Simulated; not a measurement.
# Dielectric response of MgSe (001) films, part 3 of 5

Wanted: ε of rocksalt MgSe (001) by finite fields on slabs, and the band edges against the vacuum where run.

Plane-wave DFT, PBE, built-in PAW (the session's first sound run).

So far, gap on the k-mesh (eV): step 2 (relaxation, 6 atoms, units 3) 1.87; step 4 (applied field, field -0.1 V/Å) 1.87; step 6 (field 0.05 V/Å, other threshold, other force threshold) 1.87; step 7 (field -0.05 V/Å, other threshold, other force threshold) 1.87; step 9 (10 atoms, units 5) 1.84.

### 10. Atoms held, 10 atoms, units 5, field 0.1 V/Å

Input file input.yaml:

```yaml
crystal:
  lattice:
    - [3.86080303, 0.0, 0.0]
    - [0.0, 3.86080303, 0.0]
    - [0.0, 0.0, 28.92]
  atoms:
    - { symbol: Mg, position: [0.5, 0.5, 0.3141657855] }
    - { symbol: Se, position: [0.0, 0.0, 0.3050449352] }
    - { symbol: Mg, position: [0.0, 0.0, 0.401347355] }
    - { symbol: Se, position: [0.5, 0.5, 0.4053414065] }
    - { symbol: Mg, position: [0.5, 0.5, 0.5000000006] }
    - { symbol: Se, position: [0.0, 0.0, 0.4999999998] }
    - { symbol: Mg, position: [0.0, 0.0, 0.5986526539] }
    - { symbol: Se, position: [0.5, 0.5, 0.594658584] }
    - { symbol: Mg, position: [0.5, 0.5, 0.6858342161] }
    - { symbol: Se, position: [0.0, 0.0, 0.6949550635] }
kpoints:
  mp_grid: { grid: [8, 8, 1] }
hamiltonian:
  xc: pbe
scf:
  occupations: { method: fixed }
  convergence: { dr2_threshold: 1.0e-10 }
efield:
  axis: 3
  dipole_correction: true
  ramp_position: 0.9681
  ramp_width: 0.0638
  amplitude: 0.1
output:
  write_potential: true
  write_density: true
  volumetric_format: npy
```

Run with:

```bash
dft run input.yaml --threads 4 --pin off --max-ram 8192MiB --backend cpu --events-out ev --progress --plain --runs-dir out
```

Numbers of over 12 decimals in the logs are rounded to 6 here.

Log:

```text
[...]
Crystal: 10 atoms, lattice volume = 431.076 Å³
Basis set: ecut = 420 eV, 8497 PW (Γ)
Bands: 78, of which v1, the nominal top of the filled ones, is band 65 counted from 1 (64 counted from 0)
Symmetry: 8 space group operations
k-points: 15 of 64
[...]
k-point 0: bands = [... 61 lower, 0.4350, 0.4502, 0.7698, 0.7698, 2.9375, 3.2360, 3.4452, 4.2102, ... 9 higher]
  k-point 1: bands = [... 61 lower, 0.4086, 0.4709, 0.6937, 0.7776, 3.4718, 3.7937, 3.9202, 4.5168, ... 9 higher]
  k-point 2: bands = [... 61 lower, 0.3750, 0.4347, 0.5498, 0.7706, 4.1813, 4.4212, 4.6834, 4.9796, ... 9 higher]
  k-point 14: bands = [... 61 lower, -1.1227, -1.0725, -0.3273, -0.1001, 2.5935, 3.0163, 3.2735, 4.2941, ... 9 higher]
[key lines of the parts left out:]
SCF converged after 12 iterations
Free energy (F): -36976.253466 eV
Fermi energy:    0.777578 eV
Dipole field:    D = 0.042576 V/Å  (p = 0.101429 e·Å, saw-weighted, corrected)
```

It took 24 s on 4 threads of Arm Neoverse V1, shared host; peak memory 1.2 GiB; 95 s of CPU time.

The dipole is 0.101 e·Å, and the gap on the mesh 1.816 eV.

### 11. Atoms held, 10 atoms, units 5, field -0.1 V/Å

Edit input.yaml of step 10 so:

```diff
@@ -28,3 +28,3 @@
   ramp_width: 0.0638
-  amplitude: 0.1
+  amplitude: -0.1
 output:
```

Log:

```text
[...]
Crystal: 10 atoms, lattice volume = 431.076 Å³
Basis set: ecut = 420 eV, 8497 PW (Γ)
Bands: 78, of which v1, the nominal top of the filled ones, is band 65 counted from 1 (64 counted from 0)
Symmetry: 8 space group operations
k-points: 15 of 64
[...]
k-point 0: bands = [... 61 lower, 0.4350, 0.4502, 0.7698, 0.7698, 2.9375, 3.2360, 3.4452, 4.2102, ... 9 higher]
  k-point 1: bands = [... 61 lower, 0.4086, 0.4709, 0.6937, 0.7776, 3.4718, 3.7937, 3.9202, 4.5168, ... 9 higher]
  k-point 2: bands = [... 61 lower, 0.3750, 0.4347, 0.5498, 0.7706, 4.1813, 4.4212, 4.6834, 4.9796, ... 9 higher]
  k-point 14: bands = [... 61 lower, -1.1227, -1.0725, -0.3273, -0.1001, 2.5935, 3.0163, 3.2735, 4.2941, ... 9 higher]
[key lines of the parts left out:]
SCF converged after 12 iterations
Free energy (F): -36976.253466 eV
Fermi energy:    0.777579 eV
Dipole field:    D = -0.042576 V/Å  (p = -0.101428 e·Å, saw-weighted, corrected)
```

It took 24 s on 4 threads; peak memory 1.2 GiB; 96 s of CPU time.

The dipole is -0.101 e·Å, and the gap on the mesh 1.816 eV.

### 12. Response with the atoms held, 10 atoms, units 5

This step: plane-wave DFT, PBE, built-in PAW; response to a field along the normal, atoms held.

Local field over the applied field, running mean. From the potentials at -0.1 and 0.1 V/Å; running mean over 2.73 Å, taken twice. Local field over applied field against z:

z (Å), local field over applied field and a bar from the least value:
```
        4      0.995 ##############################
        5      0.969 #############################
        6      0.865 #########################
        7      0.652 ##################
        8      0.390 #########
        9      0.207 ##
       10      0.141 
       11      0.143 
       12      0.150 
       13      0.150 
       14      0.148 
       15      0.148 
       16      0.150 
       17      0.149 
       18      0.142 
       19      0.143 
       20      0.217 ###
       21      0.409 #########
       22      0.672 ###################
       23      0.878 ##########################
       24      0.973 #############################
```

The induced dipole is that of a conductor 12.31 Å thick.

### 13. Relaxing in the field, 10 atoms, units 5, field 0.05 V/Å

This step: plane-wave DFT, PBE, built-in PAW.

The same pair of relaxations in the field for this thickness.

Edit input.yaml of step 11 so:

```diff
@@ -26,5 +26,8 @@
   dipole_correction: true
-  ramp_position: 0.9681
-  ramp_width: 0.0638
-  amplitude: -0.1
+  ramp_position: 0.97
+  ramp_width: 0.06
+  amplitude: 0.05
+relax:
+  f_tol: 0.0006
+  max_steps: 70
 output:
```

Log:

```text
[...]
Crystal: 10 atoms, lattice volume = 431.076 Å³
Basis set: ecut = 420 eV, 8497 PW (Γ), exchange–correlation on 54×54×400 points (8 copies of the dense FFT grid, shifted against one another)
Bands: 78, of which v1, the nominal top of the filled ones, is band 65 counted from 1 (64 counted from 0)
Symmetry: 8 space group operations
k-points: 15 of 64
[...]
- { symbol: Se, position: [0, 0.0, 0.304878] }
    - { symbol: Mg, position: [0, 0.0, 0.401344] }
    - { symbol: Se, position: [0.5, 0.5, 0.405262] }
    - { symbol: Mg, position: [0.5, 0.5, 0.500061] }
    - { symbol: Se, position: [0, 0.0, 0.499925] }
    - { symbol: Mg, position: [0, 0.0, 0.598782] }
    - { symbol: Se, position: [0.5, 0.5, 0.594682] }
    - { symbol: Mg, position: [0.5, 0.5, 0.685964] }
    - { symbol: Se, position: [0, 0.0, 0.694950] }
[key lines of the parts left out:]
SCF converged after 6 iterations
Free energy (F): -36976.249860 eV
Fermi energy:    0.770150 eV
Dipole field:    D = 0.023799 V/Å  (p = 0.056697 e·Å, saw-weighted, corrected)
```

It took 55 s on 4 threads; peak memory 1.1 GiB.

No atom moved by 0.005 Å in the relaxation.

The relaxation took 4 steps and lowered the energy by 1.6e-4 eV; the largest force on the free atoms ends at 1.9e-4 eV/Å.

The dipole is 0.0567 e·Å, and the gap on the mesh 1.835 eV.

### 14. Field on, atoms free, 10 atoms, units 5, field -0.05 V/Å

The opposite sign, again from the field-free geometry; the difference of the two cancels what relaxes without a field.

Edit input.yaml of step 13 so:

```diff
@@ -28,3 +28,3 @@
   ramp_width: 0.06
-  amplitude: 0.05
+  amplitude: -0.05
 relax:
```

Log:

```text
[...]
Crystal: 10 atoms, lattice volume = 431.076 Å³
Basis set: ecut = 420 eV, 8497 PW (Γ), exchange–correlation on 54×54×400 points (8 copies of the dense FFT grid, shifted against one another)
Bands: 78, of which v1, the nominal top of the filled ones, is band 65 counted from 1 (64 counted from 0)
Symmetry: 8 space group operations
k-points: 15 of 64
[...]
- { symbol: Se, position: [0, 0.0, 0.305050] }
    - { symbol: Mg, position: [0, 0.0, 0.401218] }
    - { symbol: Se, position: [0.5, 0.5, 0.405318] }
    - { symbol: Mg, position: [0.5, 0.5, 0.499939] }
    - { symbol: Se, position: [0, 0.0, 0.500075] }
    - { symbol: Mg, position: [0, 0.0, 0.598656] }
    - { symbol: Se, position: [0.5, 0.5, 0.594738] }
    - { symbol: Mg, position: [0.5, 0.5, 0.685847] }
    - { symbol: Se, position: [0, 0.0, 0.695122] }
[key lines of the parts left out:]
SCF converged after 6 iterations
Free energy (F): -36976.249860 eV
Fermi energy:    0.770150 eV
Dipole field:    D = -0.023799 V/Å  (p = -0.056696 e·Å, saw-weighted, corrected)
```

Run time: 53 s. Hardware: 4 threads; peak memory 1.1 GiB; 3.5 min of CPU time.

No atom moved by 0.005 Å in the relaxation.

The relaxation took 4 steps and lowered the energy by 1.6e-4 eV; the largest force on the free atoms ends at 1.9e-4 eV/Å.

The dipole is -0.0567 e·Å, and the gap on the mesh 1.835 eV.

### 15. Response with the atoms relaxed, 10 atoms, units 5

This step: plane-wave DFT, PBE, built-in PAW; response to a field along the normal, atoms relaxed.

Local field over the applied field, running mean. From the potentials at -0.05 and 0.05 V/Å; running mean over 2.73 Å, taken twice. Local field over applied field against z:

z (Å), local field over applied field and a bar from the least value:
```
      4.0      0.995 ##############################
      4.5      0.986 ##############################
      5.0      0.962 #############################
      5.5      0.905 ###########################
      6.0      0.843 #########################
      6.5      0.750 #######################
      7.0      0.619 ###################
      7.5      0.477 ###############
      8.0      0.357 ###########
      8.5      0.257 ########
      9.0      0.140 #####
      9.5      0.067 ###
     10.0      0.030 #
     10.5      0.018 #
     11.0     -0.008 
     11.5     -0.014 
     12.0      0.020 #
     12.5      0.040 ##
     13.0      0.048 ##
     13.5      0.056 ##
     14.0      0.076 ###
     14.5      0.078 ###
     15.0      0.075 ###
     15.5      0.053 ##
     16.0      0.048 ##
     16.5      0.038 ##
     17.0      0.015 #
     17.5     -0.017 
     18.0     -0.003 
     18.5      0.021 #
     19.0      0.033 ##
     19.5      0.076 ###
     20.0      0.158 #####
     20.5      0.274 #########
     21.0      0.373 ############
     21.5      0.500 ###############
     22.0      0.640 ###################
     22.5      0.769 #######################
     23.0      0.854 ##########################
     23.5      0.915 ############################
     24.0      0.968 #############################
     24.5      0.988 ##############################
```

The induced dipole is that of a conductor 13.77 Å thick.

### 16. Relaxing the slab, 16 atoms, units 8

This step: plane-wave DFT, PBE, built-in PAW.

System of this step: MgSe (001), 8 units. The cell holds 16 atoms: 8 Mg and 8 Se. Cell: a = 3.861 Å, b = 3.861 Å, c = 37.110 Å, α = 90.0°, β = 90.0°, γ = 90.0°. It derives from MgSe (rocksalt MgSe). Vacuum lies along c.

The next thickness, treated alike, so that differences show the interior and the faces cancel.

Input file input.yaml:

```yaml
crystal:
  lattice:
    - [3.86080303, 0.0, 0.0]
    - [0.0, 3.86080303, 0.0]
    - [0.0, 0.0, 37.11]
  atoms:
    - { symbol: Mg, position: [0.5, 0.5, 0.2425222312] }
    - { symbol: Se, position: [0.0, 0.0, 0.2425222312] }
    - { symbol: Mg, position: [0.0, 0.0, 0.316087308] }
    - { symbol: Se, position: [0.5, 0.5, 0.316087308] }
    - { symbol: Mg, position: [0.5, 0.5, 0.3896523848] }
    - { symbol: Se, position: [0.0, 0.0, 0.3896523848] }
    - { symbol: Mg, position: [0.0, 0.0, 0.4632174616] }
    - { symbol: Se, position: [0.5, 0.5, 0.4632174616] }
    - { symbol: Mg, position: [0.5, 0.5, 0.5367825384] }
    - { symbol: Se, position: [0.0, 0.0, 0.5367825384] }
    - { symbol: Mg, position: [0.0, 0.0, 0.6103476152] }
    - { symbol: Se, position: [0.5, 0.5, 0.6103476152] }
    - { symbol: Mg, position: [0.5, 0.5, 0.683912692] }
    - { symbol: Se, position: [0.0, 0.0, 0.683912692] }
    - { symbol: Mg, position: [0.0, 0.0, 0.7574777688] }
    - { symbol: Se, position: [0.5, 0.5, 0.7574777688] }
kpoints:
  mp_grid: { grid: [8, 8, 1] }
hamiltonian:
  xc: pbe
scf:
  occupations: { method: fixed }
  convergence: { dr2_threshold: 1.0e-09 }
efield:
  axis: 3
  dipole_correction: true
  ramp_position: 0.97
  ramp_width: 0.06
relax:
  f_tol: 0.003
  max_steps: 100
output:
  eigenvalues: true
  dos: { projected: true, e_range: [-7, 7] }
  write_potential: true
  write_density: true
  volumetric_format: npy
checkpoint:
  write: rel8.run
  compress: false
  write_wavefunctions: false
```

Log:

```text
[...]
Crystal: 16 atoms, lattice volume = 553.154 Å³
Basis set: ecut = 420 eV, 10901 PW (Γ), exchange–correlation on 54×54×500 points (8 copies of the dense FFT grid, shifted against one another)
Bands: 125, of which v1, the nominal top of the filled ones, is band 104 counted from 1 (103 counted from 0)
Symmetry: 8 space group operations
k-points: 15 of 64
[...]
- { symbol: Mg, position: [0.500000, 0.500000, 0.537925] }
    - { symbol: Se, position: [0, 0.0, 0.536978] }
    - { symbol: Mg, position: [0, 0.0, 0.610808] }
    - { symbol: Se, position: [0.500000, 0.500000, 0.612432] }
    - { symbol: Mg, position: [0.500000, 0.500000, 0.689262] }
    - { symbol: Se, position: [0, 0.0, 0.685434] }
    - { symbol: Mg, position: [0, 0.0, 0.756516] }
    - { symbol: Se, position: [0.500000, 0.500000, 0.763977] }
[key lines of the parts left out:]
SCF converged after 7 iterations
Free energy (F): -59162.340193 eV
Fermi energy:    2.333383 eV
Dipole field:    D = -0.000001 V/Å  (p = -0.000004 e·Å, saw-weighted, corrected)
Work function:   Φ+ = 5.2822 eV   Φ− = 5.2822 eV
```

It took 3.9 min on 4 threads; peak memory 1.9 GiB.

Step by step:

| step | energy less that of the first step (eV) | largest force component (eV/Å) |
| --- | --- | --- |
| 1 | 0.0000 | 0.5775 |
| 2 | -0.1485 | 0.1929 |
| 3 | -0.1714 | 0.0520 |
| 4 | -0.1748 | 0.0047 |
| 5 | -0.1749 | 0.0010 |

The run keeps the 8 symmetry operations that it works with, so distortions that break them were not tested.

The atoms that moved most (Å):

| atom | dx | dy | dz | length |
| --- | --- | --- | --- | --- |
| Se16 | 0.000 | 0.000 | 0.241 | 0.241 |
| Se2 | 0.000 | 0.000 | -0.241 | 0.241 |
| Mg3 | 0.000 | 0.000 | -0.199 | 0.199 |
| Mg13 | 0.000 | 0.000 | 0.199 | 0.199 |
| Se12 | 0.000 | 0.000 | 0.077 | 0.077 |
| Se6 | 0.000 | 0.000 | -0.077 | 0.077 |
| Se14 | 0.000 | 0.000 | 0.056 | 0.056 |
| Se4 | 0.000 | 0.000 | -0.056 | 0.056 |

Running mean over 2.73 Å of the planar mean; the ramp of the sawtooth is left out. Electron's electrostatic potential energy less the highest filled level against z:

| z (Å) | electron's electrostatic potential energy less the highest filled level (eV) |
| --- | --- |
| 4 | 5.28 |
| 5 | 5.27 |
| 6 | 5.16 |
| 7 | 3.63 |
| 8 | -1.03 |
| 9 | -2.71 |
| 10 | -3.05 |
| 11 | -2.85 |
| 12 | -2.68 |
| 13 | -2.18 |
| 14 | -2.59 |
| 15 | -2.64 |
| 16 | -2.65 |
| 17 | -2.70 |
| 18 | -2.55 |
| 19 | -2.51 |
| 20 | -2.69 |
| 21 | -2.64 |
| 22 | -2.63 |
| 23 | -2.61 |
| 24 | -2.19 |
| 25 | -2.64 |
| 26 | -2.85 |
| 27 | -3.13 |
| 28 | -2.74 |
| 29 | -1.44 |
| 30 | 3.25 |
| 31 | 5.12 |
| 32 | 5.27 |
| 33 | 5.28 |

The relaxation took 5 steps and lowered the energy by 0.17 eV; the largest force on the free atoms ends at 0.0010 eV/Å.

The gap is 1.84 eV, with the valence edge 5.28 eV and the conduction edge 3.44 eV under the upper vacuum level.

### 17. Single point, 16 atoms, units 8, field 0.1 V/Å

Input file input.yaml:

```yaml
crystal:
  lattice:
    - [3.86080303, 0.0, 0.0]
    - [0.0, 3.86080303, 0.0]
    - [0.0, 0.0, 37.11]
  atoms:
    - { symbol: Mg, position: [0.5, 0.5, 0.2434836532] }
    - { symbol: Se, position: [0.0, 0.0, 0.2360227429] }
    - { symbol: Mg, position: [0.0, 0.0, 0.3107377304] }
    - { symbol: Se, position: [0.5, 0.5, 0.3145662343] }
    - { symbol: Mg, position: [0.5, 0.5, 0.3891918608] }
    - { symbol: Se, position: [0.0, 0.0, 0.3875678988] }
    - { symbol: Mg, position: [0.0, 0.0, 0.462075009] }
    - { symbol: Se, position: [0.5, 0.5, 0.4630216966] }
    - { symbol: Mg, position: [0.5, 0.5, 0.5379249879] }
    - { symbol: Se, position: [0.0, 0.0, 0.536978309] }
    - { symbol: Mg, position: [0.0, 0.0, 0.610808137] }
    - { symbol: Se, position: [0.5, 0.5, 0.6124321043] }
    - { symbol: Mg, position: [0.5, 0.5, 0.689262266] }
    - { symbol: Se, position: [0.0, 0.0, 0.6854337669] }
    - { symbol: Mg, position: [0.0, 0.0, 0.7565163457] }
    - { symbol: Se, position: [0.5, 0.5, 0.7639772573] }
kpoints:
  mp_grid: { grid: [8, 8, 1] }
hamiltonian:
  xc: pbe
scf:
  occupations: { method: fixed }
  convergence: { dr2_threshold: 1.0e-10 }
efield:
  axis: 3
  dipole_correction: true
  ramp_position: 0.97
  ramp_width: 0.06
  amplitude: 0.1
output:
  write_potential: true
  write_density: true
  volumetric_format: npy
```

Log:

```text
[...]
Crystal: 16 atoms, lattice volume = 553.154 Å³
Basis set: ecut = 420 eV, 10901 PW (Γ)
Bands: 125, of which v1, the nominal top of the filled ones, is band 104 counted from 1 (103 counted from 0)
Symmetry: 8 space group operations
k-points: 15 of 64
[...]
k-point 0: bands = [... 100 lower, 2.1460, 2.1884, 2.3565, 2.3565, 4.3396, 4.5488, 4.8142, 4.9150, ... 17 higher]
  k-point 1: bands = [... 100 lower, 2.1620, 2.1710, 2.3004, 2.3578, 4.8409, 5.0957, 5.2979, 5.4926, ... 17 higher]
  k-point 2: bands = [... 100 lower, 2.0210, 2.0361, 2.1799, 2.3328, 5.5744, 5.7803, 5.9721, 6.1826, ... 17 higher]
  k-point 14: bands = [... 100 lower, 0.5536, 0.5797, 1.1274, 1.3984, 4.0684, 4.2653, 4.6669, 4.6712, ... 17 higher]
[key lines of the parts left out:]
SCF converged after 13 iterations
Free energy (F): -59162.348395 eV
Fermi energy:    2.357849 eV
Dipole field:    D = 0.052179 V/Å  (p = 0.159508 e·Å, saw-weighted, corrected)
```

It took 64 s on 4 threads; peak memory 2.1 GiB; 4.3 min of CPU time.

The dipole is 0.160 e·Å, and the gap on the mesh 1.711 eV.

### 18. Single point, 16 atoms, units 8, field -0.1 V/Å

Edit input.yaml of step 17 so:

```diff
@@ -34,3 +34,3 @@
   ramp_width: 0.06
-  amplitude: 0.1
+  amplitude: -0.1
 output:
```

Log:

```text
[...]
Crystal: 16 atoms, lattice volume = 553.154 Å³
Basis set: ecut = 420 eV, 10901 PW (Γ)
Bands: 125, of which v1, the nominal top of the filled ones, is band 104 counted from 1 (103 counted from 0)
Symmetry: 8 space group operations
k-points: 15 of 64
[...]
k-point 0: bands = [... 100 lower, 2.1460, 2.1884, 2.3565, 2.3565, 4.3396, 4.5488, 4.8142, 4.9150, ... 17 higher]
  k-point 1: bands = [... 100 lower, 2.1620, 2.1710, 2.3004, 2.3579, 4.8409, 5.0957, 5.2979, 5.4926, ... 17 higher]
  k-point 2: bands = [... 100 lower, 2.0210, 2.0361, 2.1799, 2.3328, 5.5744, 5.7803, 5.9721, 6.1826, ... 17 higher]
  k-point 14: bands = [... 100 lower, 0.5536, 0.5797, 1.1273, 1.3984, 4.0685, 4.2653, 4.6668, 4.6712, ... 17 higher]
[key lines of the parts left out:]
SCF converged after 13 iterations
Free energy (F): -59162.348395 eV
Fermi energy:    2.357851 eV
Dipole field:    D = -0.052178 V/Å  (p = -0.159505 e·Å, saw-weighted, corrected)
```

Run time: 64 s. Hardware: 4 threads; peak memory 2.1 GiB; 4.2 min of CPU time.

The dipole is -0.160 e·Å, and the gap on the mesh 1.711 eV.

### 19. Response with the atoms held, 16 atoms, units 8

This step: plane-wave DFT, PBE, built-in PAW; response to a field along the normal, atoms held.

Local field over the applied field, running mean. From the potentials at -0.1 and 0.1 V/Å; running mean over 2.73 Å, taken twice. Local field over applied field against z:

| z (Å) | local field over applied field |
| --- | --- |
| 4 | 0.995 |
| 5 | 0.966 |
| 6 | 0.856 |
| 7 | 0.637 |
| 8 | 0.376 |
| 9 | 0.200 |
| 10 | 0.141 |
| 11 | 0.143 |
| 12 | 0.150 |
| 13 | 0.151 |
| 14 | 0.150 |
| 15 | 0.149 |
| 16 | 0.150 |
| 17 | 0.151 |
| 18 | 0.151 |
| 19 | 0.151 |
| 20 | 0.151 |
| 21 | 0.150 |
| 22 | 0.149 |
| 23 | 0.150 |
| 24 | 0.151 |
| 25 | 0.150 |
| 26 | 0.144 |
| 27 | 0.139 |
| 28 | 0.189 |
| 29 | 0.351 |
| 30 | 0.608 |
| 31 | 0.837 |
| 32 | 0.959 |

The induced dipole is that of a conductor 19.36 Å thick.

### 20. Field on, atoms free, 16 atoms, units 8, field 0.05 V/Å

This step: plane-wave DFT, PBE, built-in PAW.

The same pair of relaxations in the field for this thickness.

Edit input.yaml of step 18 so:

```diff
@@ -34,3 +34,6 @@
   ramp_width: 0.06
-  amplitude: -0.1
+  amplitude: 0.05
+relax:
+  f_tol: 0.0006
+  max_steps: 70
 output:
```

Log:

```text
[...]
Crystal: 16 atoms, lattice volume = 553.154 Å³
Basis set: ecut = 420 eV, 10901 PW (Γ), exchange–correlation on 54×54×500 points (8 copies of the dense FFT grid, shifted against one another)
Bands: 125, of which v1, the nominal top of the filled ones, is band 104 counted from 1 (103 counted from 0)
Symmetry: 8 space group operations
k-points: 15 of 64
[...]
- { symbol: Mg, position: [0.500000, 0.500000, 0.537985] }
    - { symbol: Se, position: [0, 0.0, 0.536952] }
    - { symbol: Mg, position: [0, 0.0, 0.610889] }
    - { symbol: Se, position: [0.500000, 0.500000, 0.612422] }
    - { symbol: Mg, position: [0.500000, 0.500000, 0.689375] }
    - { symbol: Se, position: [0, 0.0, 0.685467] }
    - { symbol: Mg, position: [0, 0.0, 0.756627] }
    - { symbol: Se, position: [0.500000, 0.500000, 0.763983] }
[key lines of the parts left out:]
SCF converged after 6 iterations
Free energy (F): -59162.342430 eV
Fermi energy:    2.333292 eV
Dipole field:    D = 0.029168 V/Å  (p = 0.089165 e·Å, saw-weighted, corrected)
```

The job ended after 2.3 min (4 threads; peak memory 1.8 GiB).

The relaxation took 4 steps and lowered the energy by 2.4e-4 eV; the largest force on the free atoms ends at 2.1e-4 eV/Å.

The dipole is 0.0892 e·Å, and the gap on the mesh 1.827 eV.

(Part 3 of 5 ends here.)

[Logs are printed without paths, hosts, clocks, repeated set-up lines and the standing remarks that a program may print on its own settings, such as how far it seeks lower states.]

[Hosts, paths, dates, database ids (printed as entryN), source tags and the programs' standing remarks are cut or masked in the printed files.]

[Maps of the electrostatic potential energy from the program leave out the sawtooth potential of an applied field or a dipole correction, so their vacuum need not be flat; planar profiles and work functions include it.]
